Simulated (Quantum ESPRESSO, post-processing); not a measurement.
# puckered GeS, 1 layer: a series in strain along the second axis, part 2 of 2

Aim: how the results for puckered GeS, 1 layer change with strain along the second axis.

Quantum ESPRESSO 7.5; plane-wave DFT, PBE, GBRV ultrasoft pseudopotentials.

So far. Step 3 (Relaxing the ions, -4 %): The relaxation lowers the energy by 1 meV an atom. Step 6 (Band structure, -4 %): Along this path the valence top lies near X and the conduction bottom near Y.

### 9. Relaxation with pw.x, 3 % (continued)

Step by step:

```csv
step,energy less that of the first step (eV),largest force (eV/Å)
1,0.0000,0.1326
2,-0.0010,0.1048
3,-0.0017,0.0761
4,-0.0024,0.0316
5,-0.0026,0.0045
```

The atoms that moved most (Å):

```csv
atom,dx,dy,dz,length
Ge1,0.008,0.000,0.011,0.013
Ge4,0.008,0.000,-0.011,0.013
S3,-0.008,0.000,-0.004,0.009
S2,-0.008,0.000,0.004,0.009
```

The relaxed structure:

```xyz
4
Lattice="4.5146 0.0000 0.0000 0.0000 3.7496 0.0000 0.0000 0.0000 17.4400" Properties=species:S:1:pos:R:3
Ge    0.3157    0.0000    7.4459
S     1.9416    1.8748    7.6641
S     4.1990    0.0000    9.7759
Ge    2.5730    1.8748    9.9941
```

This step gave:

| Property | Result |
| --- | --- |
| free energy | -6470.3947 eV |
| Fermi energy | -0.5311 eV |

### 10. SCF with pw.x, 3 %

File m7.scf.in:

```
&control
  prefix = 'm7.scf'
  outdir = './out'
  pseudo_dir = './pseudo'
  calculation = 'scf'
  tprnfor = .true.
/
&system
  ibrav = 0
  nat = 4
  ntyp = 2
  ecutwfc = 40
  ecutrho = 200
  occupations = 'smearing'
  smearing = 'fd'
  degauss = 0.002
  nbnd = 24
/
&electrons
  conv_thr = 1e-09
  mixing_beta = 0.4
  electron_maxstep = 120
  mixing_mode = 'plain'
/
ATOMIC_SPECIES
  Ge  72.6300  ge_pbe_v1.4.uspp.F.UPF
  S   32.0600  s_pbe_v1.4.uspp.F.UPF
CELL_PARAMETERS angstrom
  4.51461824500000 0.00000000000000 0.00000000000000
  0.00000000000000 3.74960480236000 0.00000000000000
  0.00000000000000 0.00000000000000 17.44000000000000
ATOMIC_POSITIONS crystal
  Ge  0.069920476100 0.000000000000 0.426943188200
  S   0.430079523900 0.500000000000 0.439456101000
  S   0.930079523900 0.000000000000 0.560543899000
  Ge  0.569920476100 0.500000000000 0.573056811800
K_POINTS automatic
  8 8 1 0 0 0
```

Started as:

```sh
OMP_NUM_THREADS=1 mpirun -n 4 pw.x -nk 4 -in m7.scf.in > m7.scf.out
```

The job ended after 36 s (4 MPI ranks of Arm Neoverse V1, shared host; peak memory 0.71 GiB).

Read from the output:

```
free energy                          : -6470.3830 eV
Fermi energy                         : -0.5307 eV
valence top, on the run's zero       : -1.720 eV
conduction bottom, on the run's zero : 0.1825 eV
gap by band count                    : 1.903 eV
```

### 11. Relaxing the ions, 4 %

File m8.relax.in:

```
&control
  prefix = 'm8.relax'
  outdir = './out'
  pseudo_dir = './pseudo'
  nstep = 40
  forc_conv_thr = 0.0003
  calculation = 'relax'
  tstress = .true.
/
&system
  ibrav = 0
  nat = 4
  ntyp = 2
  ecutwfc = 50
  ecutrho = 250
  occupations = 'smearing'
  smearing = 'fd'
  degauss = 0.002
/
&electrons
  conv_thr = 1e-09
  mixing_beta = 0.4
  electron_maxstep = 120
  mixing_mode = 'plain'
/
&ions
/
ATOMIC_SPECIES
  Ge  72.6300  ge_pbe_v1.4.uspp.F.UPF
  S   32.0600  s_pbe_v1.4.uspp.F.UPF
CELL_PARAMETERS angstrom
  4.51461824500000 0.00000000000000 0.00000000000000
  0.00000000000000 3.78600873248000 0.00000000000000
  0.00000000000000 0.00000000000000 17.44000000000000
ATOMIC_POSITIONS crystal
  Ge  0.068135627500 0.000000000000 0.426337155400
  S   0.431864372500 0.500000000000 0.439249835700
  S   0.931864372500 0.000000000000 0.560750164300
  Ge  0.568135627500 0.500000000000 0.573662844600
K_POINTS automatic
  8 8 1 0 0 0
```

Started as:

```sh
OMP_NUM_THREADS=1 mpirun -n 4 pw.x -nk 4 -in m8.relax.in > m8.relax.out
```

Wall time 3.7 min (4 MPI ranks); peak memory 0.98 GiB; 15 min of CPU time.

The steps of the relaxation:

```csv
step,energy less that of the first step (eV),largest force (eV/Å)
1,0.0000,0.1757
2,-0.0017,0.1397
3,-0.0031,0.1029
4,-0.0043,0.0453
5,-0.0046,0.0073
```

The atoms that moved most (Å):

```csv
atom,dx,dy,dz,length
Ge4,0.011,0.000,-0.014,0.018
Ge1,0.011,0.000,0.014,0.018
S2,-0.011,0.000,0.005,0.012
S3,-0.011,0.000,-0.005,0.012
```

Final coordinates:

```cif
data_structure
_symmetry_space_group_name_H-M 'P 1'
_symmetry_Int_Tables_number 1
_cell_length_a 4.5146
_cell_length_b 3.7860
_cell_length_c 17.4400
_cell_angle_alpha 90.000
_cell_angle_beta 90.000
_cell_angle_gamma 90.000
_cell_volume 298.09
loop_
_atom_site_label
_atom_site_type_symbol
_atom_site_fract_x
_atom_site_fract_y
_atom_site_fract_z
_atom_site_occupancy
Ge1 Ge 0.07053 0.00000 0.42717 1
S2 S 0.42947 0.50000 0.43953 1
S3 S 0.92947 0.00000 0.56047 1
Ge4 Ge 0.57053 0.50000 0.57283 1
```

The relaxation lowers the energy by 1 meV an atom.

This step gave:

| Quantity | Value |
| --- | --- |
| free energy | -6470.3815 eV |
| Fermi energy | -0.588 eV |

### 12. Self-consistent run, 4 %

File m8.scf.in:

```
&control
  prefix = 'm8.scf'
  outdir = './out'
  pseudo_dir = './pseudo'
  calculation = 'scf'
  tprnfor = .true.
/
&system
  ibrav = 0
  nat = 4
  ntyp = 2
  ecutwfc = 40
  ecutrho = 200
  occupations = 'smearing'
  smearing = 'fd'
  degauss = 0.002
  nbnd = 24
/
&electrons
  conv_thr = 1e-09
  mixing_beta = 0.4
  electron_maxstep = 120
  mixing_mode = 'plain'
/
ATOMIC_SPECIES
  Ge  72.6300  ge_pbe_v1.4.uspp.F.UPF
  S   32.0600  s_pbe_v1.4.uspp.F.UPF
CELL_PARAMETERS angstrom
  4.51461824500000 0.00000000000000 0.00000000000000
  0.00000000000000 3.78600873248000 0.00000000000000
  0.00000000000000 0.00000000000000 17.44000000000000
ATOMIC_POSITIONS crystal
  Ge  0.070534704400 0.000000000000 0.427167678500
  S   0.429465295600 0.500000000000 0.439531234900
  S   0.929465295600 0.000000000000 0.560468765100
  Ge  0.570534704400 0.500000000000 0.572832321500
K_POINTS automatic
  8 8 1 0 0 0
```

Started as:

```sh
OMP_NUM_THREADS=1 mpirun -n 4 pw.x -nk 4 -in m8.scf.in > m8.scf.out
```

Elapsed: 36 s, on 4 MPI ranks; peak memory 0.58 GiB.

This step gave:

```
free energy                          : -6470.3700 eV
Fermi energy                         : -0.5875 eV
valence top, on the run's zero       : -1.765 eV
conduction bottom, on the run's zero : 0.1264 eV
gap by band count                    : 1.892 eV
```

### 13. The series side by side

The series in one table, energies over the lowest:

```csv
strain along the second axis,energy (eV),gap along the path (eV),upper vacuum level over the valence top of the mesh (eV),lower vacuum level over that top (eV)
-4 %,0.0405,1.51,4.987,4.987
-3 %,0.0224,1.581,5.021,5.021
-2 %,0.0099,1.652,5.058,5.058
-1 %,0.0026,1.726,5.098,5.098
0 %,0.0000,1.777,5.118,5.118
1 %,0.0019,1.819,5.128,5.128
2 %,0.0078,1.86,5.139,5.139
3 %,0.0175,1.903,5.152,5.152
4 %,0.0307,1.892,5.167,5.167
```

### 14. By hand

A parabola through the energies within ±2 % has E = 22.07 eV × ε² -0.049 eV × ε; for the curvature, over A = 16.435 Å² this is 22.07 × 2/16.435 × 16.02 = 43 N/m.

### 15. What came out

* in-plane stiffness along the strain: 43 N/m
* gap along the path, at -4 % and at 4 %: 1.51, 1.89 eV
* upper vacuum level over the valence top of the mesh, at -4 % and at 4 %: 4.99, 5.17 eV
* lower vacuum level over that top, at -4 % and at 4 %: 4.99, 5.17 eV

What this shows: The series holds 9 members; in-plane stiffness along the strain: 43 N/m (PBE, GBRV ultrasoft). The energy is lowest near zero strain. From -4 % to 4 % the gap along the path goes from 1.51 to 1.89 eV by way of 1.90 at 3 %. From -4 % to 4 % the upper vacuum level over the valence top of the mesh rises from 4.99 to 5.17 eV. From -4 % to 4 % the lower vacuum level over that top rises from 4.99 to 5.17 eV. Semilocal gaps are too small; the 1×1 cell can't ripple over many cells under compression as a free sheet would. No spin-orbit coupling.

[Logs are printed without paths, hosts, clocks, repeated set-up lines and the standing remarks that a program may print on its own settings, such as how far it seeks lower states.]

[Hosts, paths, dates, database ids (printed as entryN), source tags and the programs' standing remarks are cut or masked in the printed files.]

[Maps of the electrostatic potential energy from the unnamed code leave out the sawtooth potential of an applied field or a dipole correction, so their vacuum need not be flat; planar profiles and work functions include it.]
